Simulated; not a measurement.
# Ge7H (hydrogen-terminated (111) film, 14 layers): the gap up the ladder of methods

Aim: the gap of Ge7H (hydrogen-terminated (111) film, 14 layers) at several levels of theory on one structure, with the time that each takes.

Method: density functionals, hybrids and G0W0, plane waves, PAW.

## Step 1: The structure

The cell holds 16 atoms: 14 Ge and 2 H. Its edges and angles: a = 4.001 Å, b = 4.001 Å, c = 70.100 Å, α = 90.0°, β = 90.0°, γ = 120.0°. It derives from Ge. Vacuum lies along c.

The structure was relaxed with PBEsol (ions only). The runs that relaxed it are not among those shown. The Coulomb interaction is cut off across the vacuum.

The logs state that the PAW files were generated under PBE.

## Step 2: PBEsol on the 6×6×1 mesh

Levels along a band path and on the mesh show where this functional puts the band edges.

This step: DFT, PBEsol, plane waves, PAW; PAW set soft_1.

The input, input.yaml:

```yaml
crystal:
  lattice:
    - [4.000810168, 0.0, 0.0]
    - [-2.000405084, 3.4648032412, 0.0]
    - [0.0, 0.0, 70.1]
  atoms:
    - { symbol: Ge, position: [0.3333333333, 0.6666666667, 0.3548034974] }
    - { symbol: Ge, position: [0.0, 0.0, 0.3659580372] }
    - { symbol: Ge, position: [0.0, 0.0, 0.4008319631] }
    - { symbol: Ge, position: [0.6666666667, 0.3333333333, 0.4125004126] }
    - { symbol: Ge, position: [0.6666666667, 0.3333333333, 0.4474867353] }
    - { symbol: Ge, position: [0.3333333333, 0.6666666667, 0.4591571003] }
    - { symbol: Ge, position: [0.3333333333, 0.6666666667, 0.4941634775] }
    - { symbol: Ge, position: [0.0, 0.0, 0.5058365225] }
    - { symbol: Ge, position: [0.0, 0.0, 0.5408428997] }
    - { symbol: Ge, position: [0.6666666667, 0.3333333333, 0.5525132647] }
    - { symbol: Ge, position: [0.6666666667, 0.3333333333, 0.5874995874] }
    - { symbol: Ge, position: [0.3333333333, 0.6666666667, 0.5991680369] }
    - { symbol: Ge, position: [0.3333333333, 0.6666666667, 0.6340419628] }
    - { symbol: Ge, position: [0.0, 0.0, 0.6451965026] }
    - { symbol: H, position: [0.3333333333, 0.6666666667, 0.3326506623] }
    - { symbol: H, position: [0.0, 0.0, 0.6673493377] }
  periodic: [true, true, false]
kpoints:
  mp_grid: { grid: [6, 6, 1] }
  band_path:
    path:
      - [0, 0, 0]
      - [0.5, 0, 0]
      - [0.3333333333333, 0.3333333333333, 0]
      - [0, 0, 0]
    npoints: 10
hamiltonian:
  xc: pbesol
  pseudopotentials: { kind: paw, paw: { folder: soft_1 }, xc_functional: pbe }
scf:
  occupations: { method: fermi_dirac, width: 0.02 }
  n_extra_bands: 9
output:
  eigenvalues: true
  forces: true
  stress: true
  write_density: true
  write_potential: true
  elf: true
  volumetric_format: npy
```

Started as:

```console
> dft run input.yaml --threads 3 --pin off --max-ram 92160MiB --backend cuda --events-out ev --progress --plain --runs-dir out --devices 1 --max-vram 13GiB
```

Numbers of over 12 decimals in the logs are rounded to 6 here.

The program printed:

```text
scf.n_extra_bands = 9 over 99 filled bands (N_el = 198.0): the run solves 108 bands
GPUs: using 1 of 1 available (devices: 1).
Engine: dft, x86_64-unknown-linux-gnu
Pseudopotentials: kind: paw
Pseudopotential: Ge, paw, valence charge 14, recommended cutoff 420 eV (normal), soft_1/Ge.paw
Pseudopotential: H, paw, valence charge 1, recommended cutoff 420 eV (normal), soft_1/H.paw
Functional definition: PBEsol
  exchange = pbesol_x
  correlation = pbesol_c
device memory: the entry about to start is reckoned to put 7.9 GiB on a device that reports 57.4 GiB free (of which the cap on the GPU budget leaves the run 13.0 GiB)
GPU FFT provider: cuFFT
GPU libraries: cuBLAS 13.8.2, cuFFT 12.4.0, cuSOLVER 12.3.4
Crystal: 16 atoms, lattice volume = 971.728 Å³
Basis set: ecut = 420 eV, 19147 PW (Γ), exchange–correlation on 54×54×960 points (8 copies of the dense FFT grid, shifted against one another)
Bands: 108, of which v1, the nominal top of the filled ones, is band 99 counted from 1 (98 counted from 0)
Symmetry: 12 space group operations
Space group: P-3m1 (ITA 164), of the structure as read, at distance tolerance 9.9e-5 Å
k-points: 7 of 36
Non-local potential: Ge, projectors of the file, l = 0: 2, l = 1: 2, l = 2: 3, l = 3: 1
Non-local potential: H, projectors of the file, l = 0: 2, l = 1: 1
PAW form: soft (Blöchl's): semilocal exchange-correlation on the pseudo side does not see the compensation charge
PAW frozen core: Ge, regenerated for the run's functional, and the local potential with it (the file was generated under x = pbe(κ = 0.804, μ = 0.219515), c = pbe(β = 0.066725))
PAW one-centre angular grid: Ge, 590 points (default); XC on 64 Gauss nodes
PAW one-centre angular grid: H, 110 points (default); XC on 64 Gauss nodes
Initial density: superposition of atomic densities (neutral atoms: chi_scale 0, normalization atom)
Initial wavefunctions: pseudopotential atomic-orbital guess
GPU buffer pool allocated for 349920 grid points (all kernels)
GPU transforms: local potential and band sums: pruned to the plane-wave sphere, on 27×27×480
Functional: x = pbesol(κ = 0.804, μ = 0.123457), c = pbesol(β = 0.046)
iter 1 solved again at ethr=2.28e-3 eV; its pass at ethr=3.10e-3 eV (dr2=4.52e0 eV) is discarded
SCF iter   1: F=—  HF=-59580.562036 eV  |F-HF|=—  |Δ(HF+E_count)|=         —  Δρ=2.37e-2  dr2=4.46e0  ethr=2.28e-3  ⟨swp⟩=1.4  Hψ=4363  notcnv=0
preconditioner: auto → Resta (q_TF=auto, 2.093 Å⁻¹)  ε∞=1.6  [insulator: Δε(μ)=0.318 eV  Ē_g=20.944 eV  σ=0.020 eV  W_gap=1.00  n_scr=184 (ndim 8)  ℏωp=16.8 eV  f_vac=0.644  D(μ)=0.00/eV (n_scr^D=0)  ε∞_Penn≈1.6  vacuum switching on, ρ_ref=3.2e-2 e/Å³]
SCF iter   2: F=—  HF=-59579.806562 eV  |F-HF|=—  |Δ(HF+E_count)|=   7.55e-1  Δρ=1.17e-2  dr2=1.11e0  ethr=2.25e-3  ⟨swp⟩=2.6  Hψ=1004  notcnv=0
SCF iter   3: F=—  HF=-59580.015160 eV  |F-HF|=—  |Δ(HF+E_count)|=   2.09e-1  Δρ=3.83e-3  dr2=5.91e0  ethr=5.59e-4  ⟨swp⟩=4.3  Hψ=1761  notcnv=0  defer=16  recentre
SCF iter   4: F=—  HF=-59579.612762 eV  |F-HF|=—  |Δ(HF+E_count)|=   4.02e-1  Δρ=1.53e-3  dr2=1.11e-1  ethr=5.59e-4  ⟨swp⟩=3.6  Hψ=1244  notcnv=0  defer=17
SCF iter   5: F=—  HF=-59579.605321 eV  |F-HF|=—  |Δ(HF+E_count)|=   7.44e-3  Δρ=9.31e-4  dr2=1.01e-2  ethr=5.62e-5  ⟨swp⟩=3.6  Hψ=1155  notcnv=0  defer=19
SCF iter   6: F=—  HF=-59579.605764 eV  |F-HF|=—  |Δ(HF+E_count)|=   4.43e-4  Δρ=4.02e-4  dr2=1.22e-3  ethr=5.10e-6  ⟨swp⟩=2.9  Hψ=1042  notcnv=0  defer=19
SCF iter   7: F=—  HF=-59579.606133 eV  |F-HF|=—  |Δ(HF+E_count)|=   3.70e-4  Δρ=1.23e-4  dr2=3.33e-4  ethr=6.17e-7  ⟨swp⟩=3.0  Hψ=1193  notcnv=0  defer=19
SCF iter   8: F=—  HF=-59579.605944 eV  |F-HF|=—  |Δ(HF+E_count)|=   1.90e-4  Δρ=3.49e-5  dr2=3.49e-5  ethr=1.68e-7  ⟨swp⟩=2.9  Hψ=1298  notcnv=0  defer=19
SCF iter   9: F=—  HF=-59579.606272 eV  |F-HF|=—  |Δ(HF+E_count)|=   3.29e-4  Δρ=1.43e-5  dr2=1.41e-6  ethr=1.76e-8  ⟨swp⟩=2.4  Hψ=978  notcnv=0  defer=19
SCF iter  10: F=—  HF=-59579.606274 eV  |F-HF|=—  |Δ(HF+E_count)|=   1.45e-6  Δρ=2.19e-6  dr2=3.60e-7  ethr=7.13e-10  ⟨swp⟩=3.6  Hψ=1519  notcnv=0  defer=19
SCF iter  11: F=-59579.606274 eV  HF=-59579.606274 eV  |F-HF|=2.42e-8  |Δ(HF+E_count)|=   1.67e-8  Δρ=7.33e-7  dr2=2.83e-8  ethr=5.05e-11  ⟨swp⟩=21.6  Hψ=7360  notcnv=0
SCF 1 converged in 11 iterations: F = -59579.606274 eV  dr2 = 2.83e-8
  Residual-converged pass: ⟨swp⟩=1.1  Hψ=785  notcnv=0  max |occ|·‖R‖ = 7.1e-9 eV (tolerance 1.0e-8 eV)  dr2=2.83e-8  dr2_onsite=1.01e-8  max |Δocc| = 1.2e-14
[...]
device memory: the entry about to start is reckoned to put 6.2 GiB on a device that reports 64.3 GiB free (of which the cap on the GPU budget leaves the run 13.0 GiB)
NSCF: frozen V_eff on 31 k-points
WARN: The output density's exchange-correlation potential varies sharply where the density is thin. Do not read a vacuum level from v_tot or v_xc, or from such a field of the output density. On a cell that repeats whose density bears no net charge and no dipole along the vacuum's axis use v_es (v_loc + v_h of the components); under efield.dipole_correction with no amplitude use v_es + v_field, which holds any externa [...]
SCF converged after 11 iterations
Free energy (F): -59579.606274 eV
Harris-Foulkes:  -59579.606274 eV  (|F-HF|=2.42e-8)
Internal energy: -59579.606204 eV  (E = F + TS)
E sigma→0 (E₀):  -59579.606239 eV
Entropy (-TS):   -0.000070 eV (-0.004 meV/atom)
Fermi energy:    -4.107754 eV
--- Per-component energies (eV) ---
  E_band       = -4605.958191
  E_kinetic    = 1326.197921
  E_local      = -2558379.360606  (includes V_loc(G=0)·N_el)
  E_nonlocal   = 3076.810618
  E_hartree    = 1277198.419749
  E_xc         = -1011.280255
  E_vxc        = -933.156821  (∫ρ·V_xc dr)
  E_paw        = -27619.452602  (= ΣΔE_a)
  E_vpaw       = -4093.479121  (= ΣTr[D̂ρ^β])
  E_aug_tail   = -0.001516  (compensation charges beyond the density's cutoff)
  E_ewald      = 1245816.209358
  E_core_change = 12.851129  (= ΣΔE_core)
  E_smearing   = -0.000070  (= −TS)
  E_closure    = 0.000000  (closes the sum)
  Σ components = -59579.606274   (vs F -59579.606274, Δ=0.00e0)
--- Forces (eV/Å), atoms counted from 1 ---
  atom   1  Ge     0.00000000     0.00000000     0.00241252
  atom   2  Ge     0.00000000    -0.00000000     0.00379204
  atom   3  Ge     0.00000000     0.00000000    -0.00169350
  atom   4  Ge     0.00000000    -0.00000000    -0.00082610
  atom   5  Ge     0.00000000     0.00000000     0.00163764
  atom   6  Ge     0.00000000    -0.00000000    -0.00452727
  atom   7  Ge     0.00000000     0.00000000     0.00466061
  atom   8  Ge     0.00000000    -0.00000000    -0.00466061
  atom   9  Ge    -0.00000000     0.00000000     0.00452727
  atom  10  Ge     0.00000000    -0.00000000    -0.00163764
  atom  11  Ge     0.00000000     0.00000000     0.00082610
  atom  12  Ge     0.00000000    -0.00000000     0.00169350
  atom  13  Ge    -0.00000000     0.00000000    -0.00379204
  atom  14  Ge     0.00000000    -0.00000000    -0.00241252
  atom  15  H      0.00000000    -0.00000000    -0.00451834
  atom  16  H      0.00000000     0.00000000     0.00451834
  max |Σ_I F_I| component: 4.48e-18 eV/Å
--- 2D stress c σ (N/m, compression-positive) ---
        1.191164       0.000000       0.000000
        0.000000       1.191164       0.000000
        0.000000       0.000000       0.000000
  P = ½ c Tr σ = 1.1912 N/m
--- Band table (eV; the first three rows and the last of 7) ---
  k-point 0: bands = [... 95 lower, -4.4409, -4.4409, -4.2289, -4.2289, -4.0003, -3.9099, -3.8151, -3.7305, ... 5 higher]
  k-point 1: bands = [... 95 lower, -5.1988, -4.9459, -4.8926, -4.6670, -2.9731, -2.5806, -2.5671, -2.4940, ... 5 higher]
  k-point 2: bands = [... 95 lower, -5.9166, -5.6097, -5.5969, -5.3636, -3.4987, -3.4202, -3.1800, -2.9913, ... 5 higher]
  k-point 6: bands = [... 95 lower, -6.8828, -6.6078, -6.6078, -6.6009, -2.5471, -2.5124, -2.5124, -1.8926, ... 5 higher]
```

It took 13 s on 1 × NVIDIA H100 80GB HBM3 (shared by 6 runs) with 3 threads of AMD EPYC 7R13 (Zen 3), shared host; peak memory 1.4 GiB; 12 s of CPU time.

The column dr2 measures how far the density is from self-consistency, as an energy; F and HF (Harris–Foulkes) agree once it is small.

This step gave:

- filled bands: 99
- gap: 0.2285 eV
- valence top at: Γ
- conduction bottom at: Γ
- least direct gap: 0.2285 eV
- cell height: 70.1 Å
- thickness between outer atoms: 23.46 Å
- ionisation potential (top face): 4.229 eV
- electron affinity (top face): 4.000 eV

Over mesh and path the gap is 0.229 eV, direct, at k = Γ. The program's warnings for this run: xc potential rough in thin density.

## Step 3: PBEsol+SOC on the 6×6×1 mesh

This run has two-component orbitals with spin-orbit coupling.

This step: DFT, PBEsol with spin-orbit coupling, plane waves, PAW; PAW set soft_1.

input.yaml, as its differences from that of step 2:

```diff
@@ -26,14 +26,13 @@
   band_path:
-    path:
-      - [0, 0, 0]
-      - [0.5, 0, 0]
-      - [0.3333333333333, 0.3333333333333, 0]
-      - [0, 0, 0]
-    npoints: 10
+    path: [[0.0, 0.0, 0.0], [0.5, 0.0, 0.0], [0.3333333333, 0.3333333333, 0.0]]
+    npoints: 1
 hamiltonian:
   xc: pbesol
-  pseudopotentials: { kind: paw, paw: { folder: soft_1 }, xc_functional: pbe }
+  pseudopotentials: { kind: paw_fr, paw: { folder: soft_1 }, xc_functional: pbe }
 scf:
   occupations: { method: fermi_dirac, width: 0.02 }
-  n_extra_bands: 9
+  n_extra_bands: 18
+magnetization:
+  noncollinear: true
+  spin_orbit: true
 output:
@@ -42,5 +41 @@
   stress: true
-  write_density: true
-  write_potential: true
-  elf: true
-  volumetric_format: npy
```

The program printed:

```text
[...]
GPUs: using 1 of 1 available (devices: 1).
[...]
non-collinear run that drives no moment, with spin-orbit: no starting moment large enough to seed its density (crystal.atoms[].spin), no starting occupations that ask for one, no magnetisation constraint and no magnetic field, so the semilocal B_xc is pinned to zero
[...]
GPU FFT provider: cuFFT
GPU libraries: cuBLAS 13.8.2, cuFFT 12.4.0, cuSOLVER 12.3.4
Crystal: 16 atoms, lattice volume = 971.728 Å³
Basis set: ecut = 420 eV, 19147 PW (Γ), exchange–correlation on 54×54×960 points (8 copies of the dense FFT grid, shifted against one another)
Bands: 216, of which v1, the nominal top of the filled ones, is band 198 counted from 1 (197 counted from 0)
Symmetry: 12 space group operations + 12 with time reversal
[...]
k-points: 7 of 36
[...]
atom  13  Ge     0.00000000     0.00000000    -0.00400851
  atom  14  Ge     0.00000000    -0.00000000    -0.00221997
  atom  15  H      0.00000000    -0.00000000    -0.00278965
  atom  16  H     -0.00000000     0.00000000     0.00278965
  max |Σ_I F_I| component: 1.16e-17 eV/Å
--- 2D stress c σ (N/m, compression-positive) ---
        1.164790       0.000000       0.000000
        0.000000       1.164790       0.000000
        0.000000       0.000000       0.000000
  P = ½ c Tr σ = 1.1648 N/m
--- Band table (eV; the first three rows and the last of 7) ---
  k-point 0: bands = [... 194 lower, -4.3072, -4.3072, -4.1307, -4.1307, -3.9986, -3.9986, -3.9084, -3.9084, ... 14 higher]
  k-point 1: bands = [... 194 lower, -4.8637, -4.8637, -4.6539, -4.6539, -2.9735, -2.9735, -2.5810, -2.5810, ... 14 higher]
  k-point 2: bands = [... 194 lower, -5.5659, -5.5659, -5.3437, -5.3437, -3.4974, -3.4974, -3.4188, -3.4188, ... 14 higher]
  k-point 6: bands = [... 194 lower, -6.6070, -6.6070, -6.6010, -6.6010, -2.5465, -2.5465, -2.5126, -2.5126, ... 14 higher]
[key lines of the parts left out:]
SCF converged after 9 iterations
Magnetization: |M| = 0.0000 μB,  M = (+0.0000, +0.0000, +0.0000) μB
Free energy (F): -59580.924553 eV
Fermi energy:    -4.064777 eV
```

It took 19 s on 1 × NVIDIA H100 80GB HBM3 (shared by 6 runs) with 3 threads; peak memory 1.6 GiB; 23 s of CPU time.

Numbers from this step:

```yaml
gap: 0.1320 eV
valence_top_at: Γ
conduction_bottom_at: Γ
least_direct_gap: 0.1320 eV
cell_height: 70.1 Å
thickness_between_outer_atoms: 23.46 Å
ionisation_potential_top_face: 4.130 eV
electron_affinity_top_face: 3.998 eV
```

Over mesh and listed points the gap is 0.132 eV, direct, at k = Γ. PBEsol+SOC against PBEsol: 0.132 − 0.229 = −0.097 eV, with the same mesh, set of files (read in its fully relativistic form for the spin-orbit run) and cutoff, and both edges at the same k points. The spin-orbit run sees mesh and listed points alone, so its gap is an upper bound: the coupling can move an edge off these points, and the change over the zone, its sign included where it is small, is not known.

## Step 4: HSE06 on the 6×6×1 mesh

HSE06 mixes in a quarter of exact exchange at short range.

This step: DFT, HSE06, plane waves, PAW; PAW set soft_1.

input.yaml, as its differences from that of step 3:

```diff
@@ -29,13 +29,8 @@
 hamiltonian:
-  xc: pbesol
-  pseudopotentials: { kind: paw_fr, paw: { folder: soft_1 }, xc_functional: pbe }
+  xc: hse06
+  pseudopotentials: { kind: paw, paw: { folder: soft_1 } }
 scf:
-  occupations: { method: fermi_dirac, width: 0.02 }
-  n_extra_bands: 18
-magnetization:
-  noncollinear: true
-  spin_orbit: true
+  occupations: { method: fixed }
+  n_extra_bands: 9
 output:
   eigenvalues: true
-  forces: true
-  stress: true
```

The program printed:

```text
[...]
GPUs: using 1 of 1 available (devices: 1).
[...]
davidson cushion auto → on  (no smearing: the cushion is to keep the highest requested band from converging to the state above it; pin scf.eigensolver.cushion to override)
[...]
GPU FFT provider: cuFFT
GPU libraries: cuBLAS 13.8.2, cuFFT 12.4.0, cuSOLVER 12.3.4
Crystal: 16 atoms, lattice volume = 971.728 Å³
Basis set: ecut = 420 eV, 19147 PW (Γ)
[...]
k-point 0: bands = [... 95 lower, -4.7962, -4.7962, -4.5737, -4.5737, -3.6478, -3.5532, -3.3978, -3.2966, ... 5 higher]
  k-point 1: bands = [... 95 lower, -5.6089, -5.3111, -5.2794, -5.0391, -2.5724, -2.2823, -2.2178, -2.1573, ... 5 higher]
  k-point 2: bands = [... 95 lower, -6.3948, -6.0483, -6.0326, -5.7973, -3.1856, -3.1242, -2.9042, -2.6867, ... 5 higher]
  k-point 6: bands = [... 95 lower, -7.4270, -7.1431, -7.1431, -7.1332, -2.2107, -2.1774, -2.1774, -1.5086, ... 5 higher]
  the weakly bound empty levels are not read free of the cell's end (exact_exchange)
[key lines of the parts left out:]
Free energy (F): -60173.392608 eV
Fermi energy:    -4.573657 eV
```

It took 3.2 min on 1 × NVIDIA H100 80GB HBM3 (shared by 6 runs) with 3 threads; peak memory 3.7 GiB.

This step gave:

* gap: 0.9259 eV
* valence top at: Γ
* conduction bottom at: Γ
* least direct gap: 0.9259 eV
* ionisation potential (top face): 4.574 eV
* electron affinity (top face): 3.648 eV
* exact-exchange fraction: 0.25

Over mesh and listed points the gap is 0.926 eV, direct, at k = Γ. HSE06 against PBEsol: 0.926 − 0.229 = +0.697 eV. The runs also differ in occupations, so how much of this comes from the functional alone is not known. The program's warnings for this run: metallic iterate.

(Continued in part 2 of 2.)

[Paths, hosts, dates, memory and timing lines, banners, echoed tables and standing remarks are left out of the program output.]

[Logs are printed without paths, hosts, clocks, repeated set-up lines and the standing remarks that a program may print on its own settings, such as how far it seeks lower states.]

[Runs of the session that timed out or met a known fault of the program may be left out.]

[Cells called generated may have been cut or substituted from an entry of the Crystallography Open Database or the Materials Project.]

[Hosts, paths, dates, database ids (printed as entryN), source tags and the programs' standing remarks are cut or masked in the printed files.]
